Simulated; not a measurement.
Two G0W0 runs on SnS (puckered layers in the stacking of the orthorhombic crystal).

The cell holds 8 atoms: 4 Sn and 4 S. Its edges and angles: a = 4.277 Å, b = 4.028 Å, c = 40.100 Å, α = 90.0°, β = 90.0°, γ = 90.0°. Regions: layer 1, 4 atoms (2 Sn and 2 S); layer 2, 4 atoms (2 Sn and 2 S). Vacuum lies along c.

```xyz
8
Lattice="4.2771 0.0000 0.0000 0.0000 4.0280 0.0000 0.0000 0.0000 40.1000" Properties=species:S:1:pos:R:3
Sn    0.4283    1.0070   15.8205
Sn    2.5872    3.0210   18.7301
S     2.2121    3.0210   16.1383
S     0.0779    1.0070   18.4046
Sn    3.8487    3.0210   24.2795
Sn    1.6898    1.0070   21.3699
S     2.0650    1.0070   23.9617
S     4.1992    3.0210   21.6954
```

The structure was relaxed with PBE-D3(BJ). The runs that relaxed it are not among those shown. PAW set soft_2, made with PBE.

The first (start PBE, 6×6×1 mesh, 1339 empty bands, screening to 90 eV; 1 × NVIDIA H100 80GB HBM3 (shared by 6 runs) with 3 threads of AMD EPYC 7R13 (Zen 3), shared host) gave, on its mesh: starting gap 1.08 eV, G0W0 gap 1.59 eV, mean of 1 + 4πα/V (set by the cell height) 3.54, 4.2 min.

The second gave: starting gap 1.08 eV, G0W0 gap 1.47 eV, mean of 1 + 4πα/V (set by the cell height) 3.55, 84 s.

Q: What was changed in the input? Choose among start, files, mesh, bands and cutoff, frequency model or another key.

Changed: empty bands from 1339 to 554 and screening cutoff (eV) from 90.0 to 50. The starting gap stayed, which rules out the functional and points to the GW step. Other changes could give like numbers; this is the one that was made.

Limits: not at the basis limit; coarse mesh for a sheet; no spin-orbit coupling.

[Paths, hosts, dates, memory and timing lines, banners, echoed tables and standing remarks are left out of the program output.]

[Logs are printed without paths, hosts, clocks, repeated set-up lines and the standing remarks that a program may print on its own settings, such as how far it seeks lower states.]

[Runs of the session that timed out or met a known fault of the program may be left out.]

[Cells called generated may have been cut or substituted from an entry of the Crystallography Open Database or the Materials Project.]

[Hosts, paths, dates, database ids (printed as entryN), source tags and the programs' standing remarks are cut or masked in the printed files.]
